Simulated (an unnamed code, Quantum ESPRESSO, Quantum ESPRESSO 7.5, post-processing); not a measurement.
# Thickness dependence of honeycomb SiC

What does each added layer of honeycomb SiC bring in screening, and what does it do to the gap?

Program: Quantum ESPRESSO 7.5. Level of theory: plane-wave DFT, PBE, GBRV ultrasoft pseudopotentials (geometry by the unnamed code with PAW datasets; geometry under PBE and PBE-D3(BJ)). Results are calculated unless marked as measured.

This is a report of a sequence of runs, with most program output left out.

## Step 1: Starting point

The cell holds 2 atoms: 1 C and 1 Si. Its edges and angles: a = 3.100 Å, b = 3.100 Å, c = 17.000 Å, α = 90.0°, β = 90.0°, γ = 120.0°. It derives from SiC. Vacuum lies along c.

This sheet is a model structure: its symmetry is held, and its stability is not tested here.

## Step 2: Relaxation with the unnamed code, 1 layer

A relaxation in the unnamed code fixes the structure of this slab for the runs on it.

input.yaml reads:

```yaml
crystal:
  lattice:
    - [3.1, 0.0, 0.0]
    - [-1.55, 2.6846787517, 0.0]
    - [0.0, 0.0, 17.0]
  atoms:
    - { symbol: C, position: [0.6666666667, 0.3333333333, 0.5] }
    - { symbol: Si, position: [0.3333333333, 0.6666666667, 0.5] }
kpoints:
  mp_grid: { grid: [12, 12, 1] }
hamiltonian:
  xc: pbe
scf:
  occupations: { method: fermi_dirac, width: 0.05 }
  convergence: { dr2_threshold: 1.0e-08 }
efield:
  axis: 3
  dipole_correction: true
  ramp_position: 0.97
  ramp_width: 0.04
relax:
  f_tol: 0.01
  cell: { fix: [c, alpha, beta] }
output:
  write_potential: true
  write_density: true
  volumetric_format: npy
```

The run is started by

```bash
$ dft run input.yaml --threads 2 --pin off --max-ram 4096MiB --backend cpu --events-out ev --progress --plain --runs-dir out
```

Elapsed: 4.5 s, on 2 threads of Arm Neoverse V1, shared host; peak memory 0.37 GiB.

The steps of the relaxation:

| step | energy less that of the first step (eV) | largest force component (eV/Å) | pressure (GPa) | volume (Å³) |
| --- | --- | --- | --- | --- |
| 1 | 0.0000 | 0.0000 | -0.10 | 141.48 |
| 2 | -0.0001 | 0.0000 | -0.05 | 141.33 |
| 3 | -0.0002 | 0.0002 | 0.00 | 141.17 |
| 4* | -0.0001 | 0.0001 | 0.00 | 141.17 |

Relaxation steps marked * repeat the geometry before them on a plane-wave basis chosen anew for their cell, so energy and pressure can jump there.

Forces are held to the 6 operations that the run works with; a distortion that breaks them can't arise in this run.

| cell as run | before | after | change |
| --- | --- | --- | --- |
| a (Å) | 3.100 | 3.097 | -0.1 % |
| b (Å) | 3.100 | 3.097 | -0.1 % |

Final coordinates:

```
C Si
1.0
     3.09663    0.00000    0.00000
    -1.54831    2.68176    0.00000
     0.00000    0.00000   17.00000
C Si
1 1
Direct
  0.66667 0.33333 0.50000
  0.33333 0.66667 0.50000
```

Read from the output:

- free energy: -886.1532 eV
- Fermi energy: -1.643 eV
- gap by band count: 2.544 eV
- symmetry operations: 6
- dipole along the normal: 4.29e-7 e·Å
- vacuum level at the upper face over a Fermi level inside the gap: 3.785 eV
- vacuum level at the lower face over a Fermi level inside the gap: 3.785 eV

## Step 3: Self-consistent run, 1 layer: no field

The zero-field run is the reference. tefield and dipfield are on already, so that all runs share k-points and boundary.

Level of this step: plane-wave DFT, PBE, GBRV ultrasoft pseudopotentials (Quantum ESPRESSO 7.5).

n1.f0.in reads:

```
&control
  prefix = 'n1.f0'
  outdir = './out'
  pseudo_dir = './pseudo'
  calculation = 'scf'
  tprnfor = .true.
  tefield = .true.
  dipfield = .true.
/
&system
  ibrav = 0
  nat = 2
  ntyp = 2
  ecutwfc = 40
  ecutrho = 200
  occupations = 'smearing'
  smearing = 'fd'
  degauss = 0.004
  edir = 3
  emaxpos = 0.97
  eopreg = 0.04
  eamp = 0.0
  nbnd = 8
/
&electrons
  conv_thr = 1e-09
  mixing_beta = 0.4
  electron_maxstep = 120
  mixing_mode = 'plain'
/
ATOMIC_SPECIES
  C   12.0110  c_pbe_v1.2.uspp.F.UPF
  Si  28.0850  si_pbe_v1.uspp.F.UPF
CELL_PARAMETERS angstrom
  3.09662584232091 0.00000000000000 0.00000000000000
  -1.54831292116046 2.68175664546530 -0.00000000000000
  0.00000000000000 0.00000000000000 17.00000000000000
ATOMIC_POSITIONS crystal
  C   0.666666666667 0.333333333333 0.499999287030
  Si  0.333333333333 0.666666666667 0.500000712970
K_POINTS automatic
  12 12 1 0 0 0
```

The run is started by

```bash
$ OMP_NUM_THREADS=1 mpirun -n 2 pw.x -nk 2 -in n1.f0.in > n1.f0.out
```

This step gave:

* free energy: -286.3086 eV
* Fermi energy: -1.649 eV
* dipole along the normal: 0 e·Å
* valence top, on the run's zero: -2.893 eV
* conduction bottom, on the run's zero: -0.3454 eV
* gap by band count: 2.548 eV

The run needed 11 iterations to bring the estimated error under 1e-09 Ry.

## Step 4: Electrostatic potential, 1 layer

plot_num = 11 writes the bare and Hartree potential. It leaves out exchange and correlation, which fade slowly, so it flattens close to the surface.

n1.f0.pot.in reads:

```
&inputpp
  prefix = 'n1.f0'
  outdir = './out'
  filplot = 'n1.f0.pot.dat'
  plot_num = 11
/
```

The run is started by

```bash
$ OMP_NUM_THREADS=1 mpirun -n 2 pp.x -in n1.f0.pot.in > n1.f0.pot.out
```

Read from the output:

- slope of the potential above: 2.58e-5 eV/Å
- upper vacuum line continued to the top atoms, over the valence top: 5.032 eV
- slope of the potential below: -2.34e-5 eV/Å
- lower vacuum line continued to the bottom atoms, over the valence top: 5.032 eV
- vacuum level at the upper face over the valence top of the mesh: 5.032 eV
- vacuum level at the lower face over the valence top of the mesh: 5.032 eV

Electrostatic potential energy of an electron, with the sawtooth; zero at the highest filled level of the SCF mesh. Potential energy, planar mean against z:

| z (Å) | potential energy, planar mean (eV) |
| --- | --- |
| 0.0 | 5.03 |
| 0.5 | 5.03 |
| 1.0 | 5.03 |
| 1.5 | 5.03 |
| 2.0 | 5.03 |
| 2.5 | 5.03 |
| 3.0 | 5.03 |
| 3.5 | 5.03 |
| 4.0 | 5.03 |
| 4.5 | 5.03 |
| 5.0 | 5.03 |
| 5.5 | 5.02 |
| 6.0 | 4.99 |
| 6.5 | 4.84 |
| 7.0 | 4.20 |
| 7.5 | 1.51 |
| 8.0 | -8.77 |
| 8.5 | -20.6 |
| 9.0 | -8.77 |
| 9.5 | 1.51 |
| 10.0 | 4.20 |
| 10.5 | 4.84 |
| 11.0 | 4.99 |
| 11.5 | 5.02 |
| 12.0 | 5.03 |
| 12.5 | 5.03 |
| 13.0 | 5.03 |
| 13.5 | 5.03 |
| 14.0 | 5.03 |
| 14.5 | 5.03 |
| 15.0 | 5.03 |
| 15.5 | 5.03 |
| 16.0 | 5.03 |
| 16.5 | 5.03 |

## Step 5: Self-consistent run, 1 layer: field 0.1 V/Å

eamp is the field in Hartree atomic units (1 a.u. = 51.42 V/Å). With dipfield on, it is the field in the vacuum beside an isolated sheet. The run starts from the density of the one before.

n1.f1.in, as its differences from the input of step 3:

```diff
@@ -1,3 +1,3 @@
 &control
-  prefix = 'n1.f0'
+  prefix = 'n1.f1'
   outdir = './out'
@@ -21,3 +21,3 @@
   eopreg = 0.04
-  eamp = 0.0
+  eamp = 0.00194469
   nbnd = 8
@@ -29,2 +29,3 @@
   mixing_mode = 'plain'
+  startingpot = 'file'
 /
```

The run is started by

```bash
$ cp -r out/n1.f0.save out/n1.f1.save
$ OMP_NUM_THREADS=1 mpirun -n 2 pw.x -nk 2 -in n1.f1.in > n1.f1.out
```

Read from the output:

* free energy: -286.3093 eV
* Fermi energy: -1.501 eV
* dipole along the normal: 0.01260 e·Å
* valence top, on the run's zero: -2.879 eV
* conduction bottom, on the run's zero: -0.3319 eV
* gap by band count: 2.547 eV

## Step 6: Potential by pp.x, 1 layer

n1.f1.pot.in reads:

```
&inputpp
  prefix = 'n1.f1'
  outdir = './out'
  filplot = 'n1.f1.pot.dat'
  plot_num = 11
/
```

The run is started by

```bash
$ OMP_NUM_THREADS=1 mpirun -n 2 pp.x -in n1.f1.pot.in > n1.f1.pot.out
```

Numbers from this step:

```
slope of the potential above                                          : 0.1000 eV/Å
upper vacuum line continued to the top atoms, over the valence top    : 4.896 eV
slope of the potential below                                          : 0.09997 eV/Å
lower vacuum line continued to the bottom atoms, over the valence top : 5.170 eV
```

The slope in the vacuum is 0.100 eV/Å for an applied 0.10 V/Å, as it should be.

## Step 7: Bands along a path, 1 layer: no field

A bands run reads the converged density and follows the path given under K_POINTS.

n1.f0.bands.in, as its differences from the input of step 5:

```diff
@@ -1,7 +1,6 @@
 &control
-  prefix = 'n1.f1'
+  prefix = 'n1.f0.bands'
   outdir = './out'
   pseudo_dir = './pseudo'
-  calculation = 'scf'
-  tprnfor = .true.
+  calculation = 'bands'
   tefield = .true.
@@ -21,3 +20,3 @@
   eopreg = 0.04
-  eamp = 0.00194469
+  eamp = 0.0
   nbnd = 8
@@ -25,7 +24,6 @@
 &electrons
-  conv_thr = 1e-09
+  conv_thr = 1e-07
   mixing_beta = 0.4
   electron_maxstep = 120
-  mixing_mode = 'plain'
-  startingpot = 'file'
+  mixing_mode = 'local-TF'
 /
@@ -41,3 +39,7 @@
   Si  0.333333333333 0.666666666667 0.500000712970
-K_POINTS automatic
-  12 12 1 0 0 0
+K_POINTS crystal_b
+4
+  0.0000000000 0.0000000000 0.0000000000 12
+  0.5000000000 0.0000000000 0.0000000000 12
+  0.3333333333 0.3333333333 0.0000000000 12
+  0.0000000000 0.0000000000 0.0000000000 1
```

The run is started by

```bash
$ cp -r out/n1.f0.save out/n1.f0.bands.save
$ cp out/n1.f0.xml out/n1.f0.bands.xml
$ OMP_NUM_THREADS=1 mpirun -n 2 pw.x -nk 2 -in n1.f0.bands.in > n1.f0.bands.out
```

Read from the output:

- dipole along the normal: 0 e·Å
- valence top, on the run's zero: -2.893 eV
- conduction bottom, on the run's zero: -0.3455 eV
- gap by band count: 2.548 eV

Band numbers count within the set of bands kept for display. Electronic bands along the path, in eV, zero at the highest filled level of the SCF mesh; v1 is the highest filled band, c1 the lowest empty one:

| point | v3 | v2 | v1 | c1 | c2 | c3 | c4 |
| --- | --- | --- | --- | --- | --- | --- | --- |
| Γ | -3.76 | -1.34 | -1.34 | 3.07 | 4.66 | 4.75 | 6.02 |
| halfway | -4.51 | -2.71 | -2.21 | 4.14 | 5.43 | 5.62 | 6.23 |
| M | -7.88 | -2.86 | -0.70 | 2.55 | 3.85 | 8.00 | 9.08 |
| halfway | -7.62 | -4.27 | -0.43 | 2.63 | 5.60 | 8.18 | 8.25 |
| K | -7.27 | -5.65 | 0.00 | 2.56 | 6.92 | 7.23 | 8.80 |
| halfway | -4.86 | -3.05 | -2.37 | 4.76 | 5.23 | 6.36 | 6.68 |
| Γ | -3.76 | -1.34 | -1.34 | 3.07 | 4.66 | 4.75 | 6.02 |

Along this path the valence top lies at K and the conduction bottom at M.

## Step 8: Polarisability from the dipole between 0 and 0.1 V/A, 1 layer

Read from the output:

| Quantity | Value |
| --- | --- |
| change of slope in the vacuum | 0.10000 eV/Å |
| polarisability a cell | 1.814 Å³ |
| sheet polarisability 4πα/A | 2.745 Å |

Table of change of the potential energy, second field less first by z:

| z (Å) | change of the potential energy, second field less first (eV) |
| --- | --- |
| 0.0 | -0.356 |
| 0.5 | -0.662 |
| 1.0 | -0.612 |
| 1.5 | -0.562 |
| 2.0 | -0.512 |
| 2.5 | -0.462 |
| 3.0 | -0.412 |
| 3.5 | -0.362 |
| 4.0 | -0.312 |
| 4.5 | -0.262 |
| 5.0 | -0.213 |
| 5.5 | -0.163 |
| 6.0 | -0.115 |
| 6.5 | -0.0697 |
| 7.0 | -0.0323 |
| 7.5 | -0.00953 |
| 8.0 | -0.00301 |
| 8.5 | 0 |
| 9.0 | 0.00299 |
| 9.5 | 0.00970 |
| 10.0 | 0.0328 |
| 10.5 | 0.0705 |
| 11.0 | 0.116 |
| 11.5 | 0.164 |
| 12.0 | 0.214 |
| 12.5 | 0.264 |
| 13.0 | 0.314 |
| 13.5 | 0.364 |
| 14.0 | 0.414 |
| 14.5 | 0.464 |
| 15.0 | 0.514 |
| 15.5 | 0.564 |
| 16.0 | 0.614 |
| 16.5 | 0.594 |

## Step 9: Geometry from the unnamed code, 2 layers

Level of this step: plane-wave DFT, PBE-D3(BJ), unnamed-code PAW (unnamed code).

System of this step: honeycomb SiC, 2 layers, AA' stacking. The cell holds 4 atoms: 2 C and 2 Si. Its edges and angles: a = 3.100 Å, b = 3.100 Å, c = 20.300 Å, α = 90.0°, β = 90.0°, γ = 120.0°. It derives from SiC. Vacuum lies along c.

input.yaml, the sections that differ from step 2:

```yaml
crystal:
  lattice:
    - [3.1, 0.0, 0.0]
    - [-1.55, 2.6846787517, 0.0]
    - [0.0, 0.0, 20.3]
  atoms:
    - { symbol: C, position: [0.6666666667, 0.3333333333, 0.4187192118] }
    - { symbol: Si, position: [0.3333333333, 0.6666666667, 0.4187192118] }
    - { symbol: C, position: [0.3333333333, 0.6666666667, 0.5812807882] }
    - { symbol: Si, position: [0.6666666667, 0.3333333333, 0.5812807882] }
hamiltonian:
  xc: pbe
  dispersion: d3bj
# kpoints, scf, efield, relax, output: as in step 2
```

The run is started by

```bash
$ dft run input.yaml --threads 2 --pin off --max-ram 4096MiB --backend cpu --events-out ev --progress --plain --runs-dir out
```

The job ended after 23 s (2 threads; peak memory 0.38 GiB).

Step by step:

| step | energy less that of the first step (eV) | largest force component (eV/Å) | pressure (GPa) | volume (Å³) |
| --- | --- | --- | --- | --- |
| 1 | 0.0000 | 0.2244 | -0.61 | 168.95 |
| 2 | -0.0609 | 0.1534 | -0.27 | 168.42 |
| 3 | -0.1360 | 0.3636 | 0.44 | 168.22 |
| 4 | -0.1618 | 0.1545 | 0.30 | 168.48 |
| 5 | -0.2037 | 0.2280 | 0.35 | 170.98 |
| 6 | -0.1026 | 0.8996 | -0.17 | 180.27 |
| 7 | -0.1778 | 0.2953 | -1.66 | 176.72 |
| 8 | -0.2159 | 0.1101 | 0.04 | 172.59 |
| 9 | -0.2208 | 0.0186 | 0.02 | 173.89 |
| 10 | -0.2209 | 0.0037 | -0.01 | 173.86 |
| 11* | -0.2233 | 0.0032 | 0.01 | 173.86 |

Relaxation steps marked * repeat the geometry before them on a plane-wave basis chosen anew for their cell, so energy and pressure can jump there. Relaxation steps 6, 7 were tried and not accepted.

Forces are held to the 6 operations that the run works with; a distortion that breaks them can't arise in this run.

| cell as run | before | after | change |
| --- | --- | --- | --- |
| a (Å) | 3.100 | 3.145 | +1.4 % |
| b (Å) | 3.100 | 3.145 | +1.4 % |

The atoms that moved most (Å, along periodic axes as changes of fractional coordinates times the final cell, across vacuum about the mean position):

| atom | dx | dy | dz | length |
| --- | --- | --- | --- | --- |
| Si2 | 0.000 | 0.000 | 0.641 | 0.641 |
| Si4 | 0.000 | 0.000 | -0.641 | 0.641 |
| C3 | 0.000 | 0.000 | -0.482 | 0.482 |
| C1 | 0.000 | 0.000 | 0.482 | 0.482 |

The relaxed structure:

```xyz
4
Lattice="3.1447 0.0000 0.0000 -1.5724 2.7234 0.0000 0.0000 0.0000 20.3000" Properties=species:S:1:pos:R:3
C     1.5724    0.9078    8.9823
Si    0.0000    1.8156    9.1407
C     0.0000    1.8156   11.3177
Si    1.5724    0.9078   11.1593
```

This step gave:

```
free energy                                                      : -1773.2826 eV
Fermi energy                                                     : -0.8072 eV
gap by band count                                                : 1.851 eV
dipole along the normal                                          : 1.62e-5 e·Å
vacuum level at the upper face over a Fermi level inside the gap : 4.401 eV
vacuum level at the lower face over a Fermi level inside the gap : 4.401 eV
```

## Step 10: Self-consistent run, 2 layers: no field

Level of this step: plane-wave DFT, PBE, GBRV ultrasoft pseudopotentials (Quantum ESPRESSO 7.5).

n2.f0.in reads:

```
&control
  prefix = 'n2.f0'
  outdir = './out'
  pseudo_dir = './pseudo'
  calculation = 'scf'
  tprnfor = .true.
  tefield = .true.
  dipfield = .true.
/
&system
  ibrav = 0
  nat = 4
  ntyp = 2
  ecutwfc = 40
  ecutrho = 200
  occupations = 'smearing'
  smearing = 'fd'
  degauss = 0.004
  edir = 3
  emaxpos = 0.97
  eopreg = 0.04
  eamp = 0.0
  nbnd = 12
/
&electrons
  conv_thr = 1e-09
  mixing_beta = 0.4
  electron_maxstep = 120
  mixing_mode = 'plain'
/
ATOMIC_SPECIES
  C   12.0110  c_pbe_v1.2.uspp.F.UPF
  Si  28.0850  si_pbe_v1.uspp.F.UPF
CELL_PARAMETERS angstrom
  3.14473753454943 0.00000000000000 -0.00000000000000
  -1.57236876727471 2.72342259315425 0.00000000000000
  -0.00000000000000 0.00000000000000 20.30000000000000
ATOMIC_POSITIONS crystal
  C   0.666666666667 0.333333333333 0.442475459706
  Si  0.333333333333 0.666666666667 0.450281426661
  C   0.333333333333 0.666666666667 0.557523841181
  Si  0.666666666667 0.333333333333 0.549719272453
K_POINTS automatic
  12 12 1 0 0 0
```

The run is started by

```bash
$ OMP_NUM_THREADS=1 mpirun -n 2 pw.x -nk 2 -in n2.f0.in > n2.f0.out
```

Read from the output:

```
free energy                          : -572.8317 eV
Fermi energy                         : -0.8069 eV
dipole along the normal              : 0 e·Å
valence top, on the run's zero       : -1.775 eV
conduction bottom, on the run's zero : 0.08255 eV
gap by band count                    : 1.858 eV
```

## Step 11: Electrostatic potential, 2 layers

n2.f0.pot.in reads:

```
&inputpp
  prefix = 'n2.f0'
  outdir = './out'
  filplot = 'n2.f0.pot.dat'
  plot_num = 11
/
```

The run is started by

```bash
$ OMP_NUM_THREADS=1 mpirun -n 2 pp.x -in n2.f0.pot.in > n2.f0.pot.out
```

This step gave:

```
slope of the potential above                                          : 3.04e-5 eV/Å
upper vacuum line continued to the top atoms, over the valence top    : 5.365 eV
slope of the potential below                                          : -2.64e-5 eV/Å
lower vacuum line continued to the bottom atoms, over the valence top : 5.365 eV
vacuum level at the upper face over the valence top of the mesh       : 5.365 eV
vacuum level at the lower face over the valence top of the mesh       : 5.366 eV
```

## Step 12: SCF with pw.x, 2 layers: field 0.1 V/Å

n2.f1.in, as its differences from the input of step 10:

```diff
@@ -1,3 +1,3 @@
 &control
-  prefix = 'n2.f0'
+  prefix = 'n2.f1'
   outdir = './out'
@@ -21,3 +21,3 @@
   eopreg = 0.04
-  eamp = 0.0
+  eamp = 0.00194469
   nbnd = 12
@@ -29,2 +29,3 @@
   mixing_mode = 'plain'
+  startingpot = 'file'
 /
```

The run is started by

```bash
$ cp -r out/n2.f0.save out/n2.f1.save
$ OMP_NUM_THREADS=1 mpirun -n 2 pw.x -nk 2 -in n2.f1.in > n2.f1.out
```

Read from the output:

```
free energy                          : -572.8328 eV
Fermi energy                         : -0.7911 eV
dipole along the normal              : 0.02207 e·Å
valence top, on the run's zero       : -1.760 eV
conduction bottom, on the run's zero : 0.09746 eV
```

## Step 13: Potential by pp.x, 2 layers

n2.f1.pot.in reads:

```
&inputpp
  prefix = 'n2.f1'
  outdir = './out'
  filplot = 'n2.f1.pot.dat'
  plot_num = 11
/
```

The run is started by

```bash
$ OMP_NUM_THREADS=1 mpirun -n 2 pp.x -in n2.f1.pot.in > n2.f1.pot.out
```

Numbers from this step:

- slope of the potential above: 0.1000 eV/Å
- upper vacuum line continued to the top atoms, over the valence top: 5.250 eV
- slope of the potential below: 0.09997 eV/Å
- lower vacuum line continued to the bottom atoms, over the valence top: 5.483 eV

The slope in the vacuum is 0.100 eV/Å for an applied 0.10 V/Å, as it should be.

## Step 14: Band structure, 2 layers: no field

n2.f0.bands.in, as its differences from the input of step 12:

```diff
@@ -1,7 +1,6 @@
 &control
-  prefix = 'n2.f1'
+  prefix = 'n2.f0.bands'
   outdir = './out'
   pseudo_dir = './pseudo'
-  calculation = 'scf'
-  tprnfor = .true.
+  calculation = 'bands'
   tefield = .true.
@@ -21,3 +20,3 @@
   eopreg = 0.04
-  eamp = 0.00194469
+  eamp = 0.0
   nbnd = 12
@@ -25,7 +24,6 @@
 &electrons
-  conv_thr = 1e-09
+  conv_thr = 1e-07
   mixing_beta = 0.4
   electron_maxstep = 120
-  mixing_mode = 'plain'
-  startingpot = 'file'
+  mixing_mode = 'local-TF'
 /
@@ -43,3 +41,7 @@
   Si  0.666666666667 0.333333333333 0.549719272453
-K_POINTS automatic
-  12 12 1 0 0 0
+K_POINTS crystal_b
+4
+  0.0000000000 0.0000000000 0.0000000000 12
+  0.5000000000 0.0000000000 0.0000000000 12
+  0.3333333333 0.3333333333 0.0000000000 12
+  0.0000000000 0.0000000000 0.0000000000 1
```

The run is started by

```bash
$ cp -r out/n2.f0.save out/n2.f0.bands.save
$ cp out/n2.f0.xml out/n2.f0.bands.xml
$ OMP_NUM_THREADS=1 mpirun -n 2 pw.x -nk 2 -in n2.f0.bands.in > n2.f0.bands.out
```

This step gave:

| Quantity | Value |
| --- | --- |
| dipole along the normal | 0 e·Å |
| valence top, on the run's zero | -1.746 eV |
| conduction bottom, on the run's zero | 0.08244 eV |
| gap by band count | 1.829 eV |

Band numbers count within the set of bands kept for display. The electronic bands at the labelled points (eV, zero at the highest filled level of the SCF mesh; v1 is the highest filled band, c1 the lowest empty one):

| point | v4 | v3 | v2 | v1 | c1 | c2 | c3 | c4 |
| --- | --- | --- | --- | --- | --- | --- | --- | --- |
| Γ | -2.34 | -1.12 | -1.12 | -1.12 | 4.20 | 4.23 | 5.10 | 5.17 |
| halfway | -3.92 | -3.40 | -1.77 | -0.24 | 3.53 | 4.26 | 5.27 | 6.11 |
| M | -4.13 | -2.71 | -2.33 | -1.06 | 1.86 | 4.62 | 4.65 | 6.04 |
| halfway | -5.68 | -3.60 | -2.36 | -0.91 | 3.38 | 5.40 | 5.51 | 6.71 |
| K | -7.09 | -4.79 | -1.49 | -1.49 | 5.02 | 5.09 | 5.09 | 7.99 |
| halfway | -4.45 | -3.72 | -2.54 | 0.00 | 4.13 | 4.62 | 5.91 | 6.16 |
| Γ | -2.34 | -1.12 | -1.12 | -1.12 | 4.20 | 4.23 | 5.10 | 5.17 |

Along this path the valence top lies between K and Γ and the conduction bottom at M.

(Part 1 of 2 ends here.)

[Logs are printed without paths, hosts, clocks, repeated set-up lines and the standing remarks that a program may print on its own settings, such as how far it seeks lower states.]

[Hosts, paths, dates, database ids (printed as entryN), source tags and the programs' standing remarks are cut or masked in the printed files.]

[Maps of the electrostatic potential energy from the unnamed code leave out the sawtooth potential of an applied field or a dipole correction, so their vacuum need not be flat; planar profiles and work functions include it.]
